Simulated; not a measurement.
# What other settings do to the phonons of Cl-terminated C(111) slab, 1 bilayer, part 2 of 2

Which inputs matter for the phonons of Cl-terminated C(111) slab, 1 bilayer, and which break the run?

DFT LDA, scalar-relativistic, plane waves, PAW; PAW set soft_1.

So far, highest frequency on the path or at a solved wavevector (cm⁻¹): step 3 (response at finite wavevector) 1061.

### Step 4. Test: looser force threshold

The change under test: looser force threshold. Small displacements give small forces, which a loose threshold can swamp. Against the base run the input also has finite displacements, to which this key belongs, in place of linear response, in the unit cell, no typed dielectric and Born tensors and a cap on SCF iterations.

Input file input.yaml:

```yaml
crystal:
  lattice:
    - [2.8432488901, 3.2514e-06, 0.0]
    - [-1.4216272608, 2.4623241424, 0.0]
    - [0.0, 0.0, 31.8306043296]
  atoms:
    - { symbol: C, position: [0.0, 0.0, 0.2594929791] }
    - { symbol: C, position: [0.3333333333, 0.6666666667, 0.2750645751] }
    - { symbol: Cl, position: [0.0, 0.0, 0.2049493137] }
    - { symbol: Cl, position: [0.3333333333, 0.6666666667, 0.3296082405] }
  periodic: [true, true, false]
kpoints:
  mp_grid: { grid: [12, 12, 1] }
hamiltonian:
  xc: lda
  pseudopotentials: { kind: paw, paw: { folder: soft_1 }, xc_functional: pbe }
scf:
  occupations: { method: fixed }
  max_iter: 90
output:
  eigenvalues: true
phonons:
  method: fd
  supercell: [1, 1, 1]
  dr2_threshold: 0.0001
  amplitude: 0.002
```

Started as:

```console
> dft run input.yaml --threads 4 --pin off --max-ram 16384MiB --backend cpu --events-out ev --progress --plain --runs-dir out
```

Numbers of over 12 decimals in the logs are rounded to 6 here.

The program printed:

```text
Warning: phonons.dr2_threshold = 1e-4 eV is looser than this run's default, which is 1e-7 eV or tighter. The error in the forces grows as the threshold's square root, so leave the key out unless less accurate forces are enough
[...]
Crystal: 4 atoms, lattice volume = 222.846 Å³
Basis set: ecut = 420 eV, 4379 PW (Γ)
Bands: 15, of which v1, the nominal top of the filled ones, is band 11 counted from 1 (10 counted from 0)
Symmetry: 12 space group operations
k-points: 19 of 144
[...]
SCF iter   1: F=—  HF=-2571.982216 eV  |F-HF|=—  |Δ(HF+E_count)|=         —  Δρ=2.90e-2  dr2=1.33e0  ethr=3.10e-3  ⟨swp⟩=7.4  Hψ=2026  notcnv=0  defer=33
[...]
SCF iter   6: F=-2571.519972 eV  HF=-2571.519972 eV  |F-HF|=1.20e-7  |Δ(HF+E_count)|=   8.34e-5  Δρ=6.31e-5  dr2=9.25e-6  ethr=4.55e-7  ⟨swp⟩=20.6  Hψ=3572  notcnv=0
solved again in the potential of the output density, both published band edges move by more than their bars of 0.0100 and 0.0100 eV — the edges read -3.750 and -2.572 eV as published, apart by 1.178 eV, and -3.736 and -2.558 eV there, apart by 1.178 eV (bands.shift_under_output_density in the report); what that solve read of every published level stands there too (table_levels), under no notice of its own; the gap depends on these edges, and so does fermi_energy_ev where the fill places it by them, and anything measured from that level: a work function, a level alignment, the zero of a density of states (output.eigenvalues, Limitations)
SCF 1 converged in 6 iterations: F = -2571.519972 eV  dr2 = 9.25e-6
[...]
Symmetry: 2 space group operations
k-points: 43 of 144 (time reversal used)
[...]
iter 1 solved again at ethr=1.35e-7 eV; its pass at ethr=3.10e-3 eV (dr2=2.98e-5 eV) is discarded
[...]
SCF iter   2: F=-2571.519939 eV  HF=-2571.519959 eV  |F-HF|=2.00e-5  |Δ(HF+E_count)|=   1.39e-6  Δρ=6.12e-5  dr2=2.45e-5  ethr=1.35e-7  ⟨swp⟩=8.1  Hψ=4680  notcnv=0
SCF 2 converged in 2 iterations: F = -2571.519939 eV  dr2 = 2.45e-5
[...]
SCF iter   2: F=-2571.519931 eV  HF=-2571.519958 eV  |F-HF|=2.67e-5  |Δ(HF+E_count)|=   1.46e-6  Δρ=7.29e-5  dr2=3.46e-5  ethr=2.44e-7  ⟨swp⟩=8.6  Hψ=4906  notcnv=0
SCF 3 converged in 2 iterations: F = -2571.519931 eV  dr2 = 3.46e-5
[...]
SCF iter   2: F=-2571.519923 eV  HF=-2571.519933 eV  |F-HF|=9.93e-6  |Δ(HF+E_count)|=   1.10e-6  Δρ=5.99e-5  dr2=1.46e-5  ethr=1.15e-7  ⟨swp⟩=8.1  Hψ=4554  notcnv=0
SCF 4 converged in 2 iterations: F = -2571.519923 eV  dr2 = 1.46e-5
[...]
SCF iter   2: F=-2571.519921 eV  HF=-2571.519931 eV  |F-HF|=1.04e-5  |Δ(HF+E_count)|=   9.09e-7  Δρ=5.82e-5  dr2=1.73e-5  ethr=1.28e-7  ⟨swp⟩=8.1  Hψ=4756  notcnv=0
SCF 5 converged in 2 iterations: F = -2571.519921 eV  dr2 = 1.73e-5
SCF converged after 6 iterations
Free energy (F): -2571.519972 eV
[...]
Internal energy: -2571.519972 eV  (E = F + TS)
E sigma→0 (E₀):  -2571.519972 eV
Fermi energy:    -3.749830 eV
[...]
--- Forces (eV/Å), atoms counted from 1 ---
  atom   1  C     -0.00000000    -0.00000000    -0.00094646
  atom   2  C      0.00000000     0.00000000     0.00094646
  atom   3  Cl     0.00000000     0.00000000     0.00032497
  atom   4  Cl    -0.00000000    -0.00000000    -0.00032497
  max |Σ_I F_I| component: 1.85e-17 eV/Å
--- Band table (eV; the first three rows and the last of 19) ---
  k-point 0: bands = [... 7 lower, -5.0358, -5.0358, -3.7498, -3.7498, -2.5717, -1.7000 (-1.7000°), -1.0851, -0.1317]
  k-point 1: bands = [... 7 lower, -5.5371, -5.1107, -4.2892, -3.8636, -2.4102, -1.3172 (-1.3172°), -0.9660, -0.0851]
  k-point 2: bands = [... 7 lower, -6.6608, -5.5737, -5.3419, -4.1593, -2.0352, -1.2919 (-1.2918°), -0.6252, 0.6927]
  k-point 18: bands = [... 7 lower, -9.7613, -8.5440, -8.5440, -8.3345, 0.1939, 0.1939, 1.0122, 2.8106]
  ° read free of the cell's end (the report's vacuum.weakly_bound_levels)
--- Phonons: 4 displaced members + reference (amplitude 0.002 Å, Σ member SCF iterations 8) ---
  symmetry images taken by strict's conditions (phonons.symmetry_images: auto; settled by no image being taken that strict refuses); asymmetry of the core-correction force 8.0e-6 eV/Å at the most on a site, 2.0e-5 eV/Å summed over every site of the supercell
  ASR residual: 3.322e-1 → 0.000e0 eV/Å²; symmetrization residual: 3.771e-1 eV/Å²
  largest component of a force at the reference: 9.5e-4 eV/Å
  ASR residual per site (eV/Å²): 3.31e-1 3.31e-1 3.32e-1 3.32e-1
[...]
```

Wall time 7 s (4 threads of Arm Neoverse V2, shared host); peak memory 0.47 GiB; 26 s of CPU time.

The run finished. A setting was moved off its sound value on purpose, so it serves as a test and not as the result.

The fault put into the input: a force threshold too loose for the displacement.

### Step 5. Test: coarser exchange-correlation grid

The change under test: coarser exchange-correlation grid. A coarse grid for exchange and correlation breaks translation symmetry slightly, which shows in the acoustic modes. Against the base run the input also has a 2×2×1 q mesh and its own field response in place of the typed tensors.

input.yaml, the sections that differ from step 4:

```yaml
scf:
  occupations: { method: fixed }
phonons:
  method: dfpt
  dielectric: true
  qmesh: [2, 2, 1]
  temperatures: { t_max: 1000, t_step: 50 }
  qpath:
    path:
      - [0.0, 0.0, 0.0]
      - [0.5, 0.0, 0.0]
      - [0.33333333, 0.33333333, 0.0]
      - [0.0, 0.0, 0.0]
    npoints: 10
  isolated: true
basis:
  xc_grid: 1
# crystal, kpoints, hamiltonian, output: as in step 4
```

The program printed:

```text
[...]
Crystal: 4 atoms, lattice volume = 222.846 Å³
Basis set: ecut = 420 eV, 4379 PW (Γ)
Bands: 15, of which v1, the nominal top of the filled ones, is band 11 counted from 1 (10 counted from 0)
Symmetry: 12 space group operations
k-points: 74 of 144 (irreducible under 1 space group operation, time reversal used)
[...]
SCF iter   1: F=—  HF=-2571.982208 eV  |F-HF|=—  |Δ(HF+E_count)|=         —  Δρ=2.90e-2  dr2=1.33e0  ethr=3.10e-3  ⟨swp⟩=7.5  Hψ=7955  notcnv=0  defer=125
[...]
SCF iter  10: F=-2571.519973 eV  HF=-2571.519973 eV  |F-HF|=1.41e-11  |Δ(HF+E_count)|=  3.55e-11  Δρ=6.68e-8  dr2=7.31e-12  ethr=1.00e-12  ⟨swp⟩=21.3  Hψ=12942  notcnv=0
SCF 1 converged in 10 iterations: F = -2571.519973 eV  dr2 = 7.31e-12
[...]
Bands: 12, of which v1, the nominal top of the filled ones, is band 11 counted from 1 (10 counted from 0)
k-points: 42 of 144 (irreducible under 2 space group operations, time reversal used)
[...]
Eigensolver: Dense (42 Hₖ)
SCF iter   1: F=—  HF=-2571.516039 eV  |F-HF|=—  |Δ(HF+E_count)|=         —  Δρ=8.14e-5  dr2=2.85e-6  ethr=1.00e-1
[...]
SCF iter   4: F=-2571.516040 eV  HF=-2571.516040 eV  |F-HF|=7.13e-10  |Δ(HF+E_count)|=   8.86e-8  Δρ=1.27e-6  dr2=2.85e-9  ethr=2.24e-9
SCF 1 converged in 4 iterations: F = -2571.516040 eV  dr2 = 2.85e-9
[...]
SCF converged after 10 iterations
Free energy (F): -2571.519973 eV
[...]
Internal energy: -2571.519973 eV  (E = F + TS)
E sigma→0 (E₀):  -2571.519973 eV
Fermi energy:    -3.739379 eV
[...]
--- Band table (eV; the first three rows and the last of 74) ---
  k-point 0: bands = [... 7 lower, -5.0253, -5.0253, -3.7394, -3.7394, -2.5618, -1.6891 (-1.6891°), -1.0773, -0.1204]
  k-point 1: bands = [... 7 lower, -5.5266, -5.1002, -4.2787, -3.8532, -2.4004, -1.3062 (-1.3062°), -0.9580, -0.0742]
  k-point 2: bands = [... 7 lower, -6.6502, -5.5632, -5.3314, -4.1489, -2.0253, -1.2810 (-1.2810°), -0.6163, 0.6992]
  k-point 73: bands = [... 7 lower, -9.6803, -9.4129, -6.2796, -5.1689, -2.1390, -0.3806, -0.1568, 1.7417]
  ° read free of the cell's end (the report's vacuum.weakly_bound_levels)
[...]
ASR residual: 1.023e-2 → 0.000e0 eV/Å²; symmetrization residual: 9.294e-4 eV/Å²
[...]
ASR residual per site (eV/Å²): 1.02e-2 7.45e-3 9.39e-3 8.45e-3
[...]
ε∞ (high-frequency dielectric tensor):
        1.807719     0.000000     0.000000
        0.000000     1.807719    -0.000000
        0.000000    -0.000000     1.171495
[...]
2.045952     0.000000     0.000000
        0.000000     2.045952    -0.000000
        0.000000    -0.000000     0.434395
[...]
Born effective charges Z* (e; rows j = field, columns β = displacement):
    site 0:
         0.15559    0.00000    0.00000
         0.00000    0.15559   -0.00000
         0.00000   -0.00000    0.18574
    site 1:
         0.15559    0.00000    0.00000
         0.00000    0.15559   -0.00000
         0.00000   -0.00000    0.18574
    site 2:
        -0.15559   -0.00000   -0.00000
        -0.00000   -0.15559    0.00000
        -0.00000    0.00000   -0.18574
    site 3:
        -0.15559   -0.00000   -0.00000
        -0.00000   -0.15559    0.00000
        -0.00000    0.00000   -0.18574
  Z* charge neutrality: 1.300e-3 e pre-enforcement
[...]
optical modes at Γ without the LO–TO term, one row a degenerate level:
      ω (cm⁻¹)  modes    IR ((D/Å)²/amu)
         98.88      2             0.0000
        132.02      2             0.2490
        414.84      1             0.0000
        763.23      2             0.0000
        856.97      1             0.1774
       1060.89      1             0.0000
--- Phonons (arbitrary-q DFPT): 2 irreducible q on the 2×2×1 mesh ---
[...]
interpolated dispersion: 31 rows × 12 modes
[...]
zero-point energy: 0.349563 eV/cell   skipped modes (ω ≤ 0): 7, of them read as no rigid motion or as one in doubt: 4 (4.438e-2 modes/cell left out, lowest -21.40 cm⁻¹)   left out of the sums: 4.07e-3 of the cell's modes: C_V's classical limit lies that fraction below 3 k_B per atom; for a crystal, a wire or a layer, F and S can be off by more, and a phonons.interpolated_qmesh denser along its periods is the remedy for the sampling
```

It took 1.7 min on 4 threads; peak memory 1.2 GiB.

Numbers from this step:

```
gap on the k-mesh                                     : 1.178 eV
sum-rule residual before enforcement                  : 0.01023 eV/Å²
miss of the charge sum rule                           : 0.001300 e
estimated error of the dielectric tensor              : 0.003452
estimated error of the Born charges                   : 0.008045 e
lowest frequency on the path                          : -21.31 cm⁻¹
lowest optical zone-centre mode                       : 98.88 cm⁻¹
lowest mode on the q mesh (acoustic modes at Γ apart) : 98.88 cm⁻¹
```

Frequencies (cm⁻¹) solved at each irreducible wavevector; negative means imaginary. Frequencies by wavevector, by row:

| q in reciprocal lattice units | star | mode 1 | mode 2 | mode 3 | mode 4 | mode 10 | mode 11 | mode 12 |
| --- | --- | --- | --- | --- | --- | --- | --- | --- |
| 0 0 0 | 1 | 0 | 0 | 0 | 98.9 | 763.2 | 857 | 1061 |
| 0 -0.5 0 | 3 | 207.7 | 212.1 | 212.6 | 320.1 | 819.4 | 854.2 | 874.4 |

Without the LO-TO term. Patterns of degenerate modes are one choice out of their space. The modes at Γ (shares of kinetic energy by element, %):

| mode | frequency (cm⁻¹) | symmetry | C % | Cl % |
| --- | --- | --- | --- | --- |
| 1 | 0.0 | acoustic | 25 | 75 |
| 2 | 0.0 | acoustic | 25 | 75 |
| 3 | 0.0 | acoustic | 25 | 75 |
| 4 | 98.9 | Eg | 1 | 99 |
| 5 | 98.9 | Eg | 1 | 99 |
| 6 | 132.0 | Eu | 75 | 25 |
| 7 | 132.0 | Eu | 75 | 25 |
| 8 | 414.8 | A1g | 2 | 98 |
| 9 | 763.2 | Eg | 99 | 1 |
| 10 | 763.2 | Eg | 99 | 1 |
| 11 | 857.0 | A2u | 75 | 25 |
| 12 | 1060.9 | A1g | 98 | 2 |

With coarser exchange-correlation grid the modes at Γ move by up to 0.1 cm⁻¹.

### Step 6. Summary of results

```json
{"highest optical mode at the zone centre (no LO-TO term), base": "1061 cm⁻¹", "lowest optical zone-centre mode, base": "98.9 cm⁻¹", "highest optical mode at the zone centre (no LO-TO term), coarser exchange-correlation grid": "1061 cm⁻¹", "lowest optical zone-centre mode, coarser exchange-correlation grid": "98.9 cm⁻¹"}
```

In words: Of the tests that ran, the largest move (14.1 cm⁻¹) comes with looser force threshold. With finite displacements and looser force threshold in place of linear response, the modes at Γ move by up to 14.1 cm⁻¹, and the result is not to be trusted. With coarser exchange-correlation grid the modes at Γ move by up to 0.1 cm⁻¹. In a sheet or slab the interpolated bending branch near Γ is rough, since the rotational sum rule isn't imposed. Dielectric tensors refer to the cell with its vacuum. The PAW files were made for PBE and serve the other functionals too. The starting cell was built on a prototype and not taken from a measurement. These are harmonic frequencies at zero temperature: anharmonic shifts, linewidths and thermal expansion are left out.

[Logs are printed without paths, hosts, clocks, repeated set-up lines and the standing remarks that a program may print on its own settings, such as how far it seeks lower states.]

[Hosts, paths, dates, database ids (printed as entryN), source tags and the programs' standing remarks are cut or masked in the printed files.]
